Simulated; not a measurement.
# Generalised stacking fault on (110) of a LiCl-LiBr solid solution (56 atoms): cheaper and dearer calculations compared, part 2 of 2

One fixed geometry of generalised stacking fault on (110) of a LiCl-LiBr solid solution (56 atoms) is solved on a ladder of settings. A setting counts as converged where the r.m.s. difference of forces stays under 1 % of the r.m.s. force.

Kohn-Sham DFT, PBE, PAW (set soft_2), plane waves.

The cell: 28 Li, 10 Br and 18 Cl. The cell is under 6 Å thick along one periodic direction. The host structure and its lattice constant were typed by rule, without a check against the phase diagram.

So far. Step 9 (Another try, on a changed input): The fault in the input: a hybrid on a k-mesh with support functions (hamiltonian.xc = "hse06", kpoints.mp_grid.grid = [2, 1, 1], support_functions.accuracy = "low" and scf.mixing.beta = 0.2). The fix is to run the hybrid at Γ alone. Step 10 (Other settings): Forces differ from the reference by 0.01 meV/Å r.m.s., 0.0031 % of their size. It took 78 s and 18 cycles; the reference's time can't be set against it, since the two runs asked for unlike analyses.

## 12. What the reference run shows (continued)

Electrostatic potential energy in the ca plane at fractional y = 0.000, with atoms of Li and Br and Cl within 0.2 Å of it. With pseudopotentials it is smooth inside the atoms' cores, unlike the true potential.

Ten even steps from '0' (-54 eV) to '9' (8 eV), each cell a mean:
```
99999999853489999997568999999988999888999999
99999999864589999985347999999755799999998889
99998889987899999997557999999643689999985568
99962248999999989998889999999754699999974358
89830005999998545899999998899987899999986568
58830004899996201599999863479999999889998889
47861016999996201489999730148999997435899999
68987568999998423699999830038999984102799999
89999999988999877999999963258999995101699999
99999999865799999999889998789999997424899999
99999999853589999997568999999988999888999999
99999999864589999986347999999755799999998889
99998889987899999997457999999643699999985568
99962148999999989998878999999754699999974358
89830005999998545899999987899987899999986568
58830004899996201599999841269999999889998889
47861016999996200489999600018999996335899999
68997578999998522699999600017999984102799999
89999999988999877899999840038999994102699999
99999999865689999999889987689999997434899999
```
Columns run along c (16.0 Å, from fractional 0.00 to 0.61 of the cell; values clipped at the 3rd and 97th percentile), rows up along a (7.4 Å). Atoms in or near the plane, at fractional coordinates: Br at (0.07, 0.73), Li at (0.14, 0.95), Cl at (0.21, 0.68), Li at (0.28, 0.91), Cl at (0.35, 0.63), Li at (0.43, 0.86), Cl at (0.50, 0.58), Li at (0.57, 0.81), Br at (0.07, 0.23), Li at (0.14, 0.45), Cl at (0.21, 0.18), Li at (0.28, 0.40), Br at (0.35, 0.13), Li at (0.42, 0.36) and more.

Mean Löwdin charges: Br -0.55, Cl -0.63, Li +0.66 e (they miss 0.62 % of the electrons, so they add up to more than the cell's charge).

## 13. Structure statistics

Bonds and neighbours are counted at the geometry of the runs.

Density 2.63 g/cm³, 18.40 Å³ an atom.

g(r), total and by pair (bins of 0.2 Å):

```csv
r (Å),total,Li-Li,Li-Cl,Li-Br,Cl-Cl,Cl-Br,Br-Br
2.10,0.22,0.00,0.17,0.94,0.00,0.00,0.00
2.30,0.00,0.00,0.00,0.00,0.00,0.00,0.00
2.50,0.00,0.00,0.00,0.00,0.00,0.00,0.00
2.70,6.05,0.00,12.45,11.45,0.00,0.00,0.00
2.90,0.00,0.00,0.00,0.00,0.00,0.00,0.00
3.10,0.00,0.00,0.00,0.00,0.00,0.00,0.00
3.30,0.07,0.18,0.00,0.00,0.00,0.00,0.72
3.50,0.11,0.18,0.00,0.00,0.00,0.39,0.70
3.70,5.95,11.76,0.06,0.32,12.80,11.18,10.66
3.90,0.00,0.00,0.00,0.00,0.00,0.00,0.00
4.10,0.12,0.25,0.00,0.00,0.00,0.54,0.00
4.30,0.00,0.00,0.00,0.00,0.00,0.00,0.00
4.50,2.71,0.20,5.30,5.05,0.00,0.22,0.79
4.70,0.11,0.19,0.00,0.06,0.12,0.21,0.38
4.90,0.21,0.00,0.31,0.62,0.00,0.00,0.00
5.10,0.00,0.00,0.00,0.00,0.00,0.00,0.00
5.30,1.58,2.86,0.23,0.41,3.27,2.29,3.54
5.50,0.07,0.14,0.00,0.00,0.00,0.15,0.55
5.70,0.07,0.00,0.05,0.27,0.00,0.00,0.00
5.90,4.56,0.00,9.48,8.50,0.00,0.00,0.00
6.10,0.00,0.00,0.00,0.00,0.00,0.00,0.00
6.30,0.17,0.36,0.00,0.00,0.31,0.34,0.41
6.50,3.88,7.50,0.17,0.38,7.80,7.55,6.50
6.70,0.09,0.19,0.00,0.00,0.00,0.41,0.00
6.90,0.10,0.02,0.14,0.25,0.00,0.05,0.00
7.10,0.26,0.40,0.05,0.26,0.30,0.41,0.66
7.30,0.10,0.08,0.11,0.14,0.00,0.17,0.00
7.50,1.38,2.76,0.00,0.00,2.93,2.54,2.96
```

Bonds by pair of elements; cutoffs follow the first minimum of g(r), held within bounds set by covalent radii, and pairs that aren't listed don't count as bonded:

```csv
pair A-B,cutoff (Å),bonds,mean length (Å),spread (Å),shortest (Å),B about A,A about B
Li-Cl,3.06,107,2.63,0.046,2.17,3.82,5.94
Li-Br,3.02,57,2.61,0.108,2.14,2.04,5.7
```

How many atoms have how many bonded neighbours:

```csv
element,mean,5,6
Br,5.7,3,7
Cl,5.94,1,17
Li,5.86,4,24
```

By these cutoffs 70 % of Br atoms have 6, 94 % of Cl atoms have 6 and 86 % of Li atoms have 6 bonded neighbours.

Local excerpt of 10 atoms (numbers count through the whole input) about Li15, which has 5 bonded neighbours where the commonest count for Li is 6; x, y, z are measured from there.

```csv
atom,x,y,z,distance (Å),bonds,Löwdin charge (e),Fx,Fy,Fz (eV/Å)
Li15,0.00,0.00,0.00,0.00,5,0.65,-0.43,-0.01,-1.72
Br16,0.61,0.00,2.05,2.14,5,-0.56,0.57,-0.03,1.67
Br56,-0.02,2.63,-0.01,2.63,5,-0.56,-0.59,-0.03,-1.61
Br56,-0.02,-2.63,-0.01,2.63,5,-0.56,-0.59,-0.03,-1.61
Cl28,-1.88,-0.04,-1.87,2.65,6,-0.63,-0.06,0.06,0.08
Cl14,1.85,-0.02,-1.90,2.65,6,-0.63,0.06,0.01,0.15
Li29,0.63,-2.63,2.05,3.39,5,0.64,0.28,-0.01,1.48
Li29,0.63,2.64,2.05,3.40,5,0.64,0.28,-0.01,1.48
Li55,1.84,2.60,-1.88,3.70,6,0.66,0.23,0.01,0.06
Li1,-3.72,-0.01,-0.01,3.72,5,0.68,-0.38,0.00,-1.62
```

The column of bonds counts only the pairs Li-Cl within 3.06 Å, Li-Br within 3.02 Å; other neighbours, such as metal atoms beside each other in a compound, aren't counted, and periodic images can show an atom twice.

## 14. Results

| Item | Value |
| --- | --- |
| free energy per atom | -948.0106 eV/atom |
| density | 2.63 g/cm³ |
| pressure | 1.071 GPa |
| r.m.s. force component | 0.3361 eV/Å |
| gap (highest filled to lowest empty level) | 5.398 eV |
| wall time of the 8 DFT runs | 8.8 min |

What this shows: No finished run tests a higher cutoff or a denser k-mesh on its own, so convergence there is open. Of the numerical variants, support functions medium (0.031 %), support functions low (0.036 %) and cutoff 300 eV (0.14 %) stay within 1 % of the reference; cutoff 200 eV (3.1 %) lies over 1 %. Among the changes of functional, dispersion, potentials or spin set against this reference that can be judged, functional LDA moves the forces most, by 21 meV/Å r.m.s. (6.3 %). Left aside here: basis.ecutrho_ratio = 6, magnetization.spin_polarized = true and scf.initial_density.chi_scale = 0.3 (0.01 meV/Å). At 56 atoms the fastest of the runs at a preset level, support functions low, takes roughly 1.7 times the time of plane waves (whose run also made extra analyses, so the like-for-like ratio is larger), in 15 SCF cycles against 8. Differences between support functions and plane waves include what basis error the plane-wave run still has.

Filled and empty levels are parted by 5.40 eV on the run's k-points; the mesh holds the band edges only if they fold onto it, so the gap at this level can be narrower or closed, while semilocal functionals tend to narrow gaps against experiment. With the cutoffs above, 70 % of Br atoms have 6, 94 % of Cl atoms have 6 and 86 % of Li atoms have 6 bonded neighbours.

Caveats: The geometry was built by rule, was displaced at random and isn't relaxed at this level: its force components are 0.34 eV/Å r.m.s.

Wall times in the study that this comes from, which may hold more runs than are used here (Li14Br5Cl9, 56 atoms, k-mesh 2×3×1), all on 4 threads of Arm Neoverse V2, shared host:

| run | level | cutoff | wall time |
| --- | --- | --- | --- |
| SCF and DOS | PBE | 420 eV | 50 s |
| SCF and DOS (altered settings) | PBE | 200 eV | 20 s |
| SCF and DOS | LDA | 420 eV | 46 s |
| SCF | PBE, low-accuracy support functions | 420 eV | 82 s |
| SCF | PBE, medium-accuracy support functions | 420 eV | 90 s |
| SCF and DOS (altered settings) | PBE | 300 eV | 32 s |
| SCF and DOS | PBE | 1034 eV | 2.2 min |
| SCF and DOS | PBE, spin-polarised | 420 eV | 78 s |

[Logs are printed without paths, hosts, clocks, repeated set-up lines and the standing remarks that a program may print on its own settings, such as how far it seeks lower states.]

[Hosts, paths, dates, database ids (printed as entryN), source tags and the programs' standing remarks are cut or masked in the printed files.]
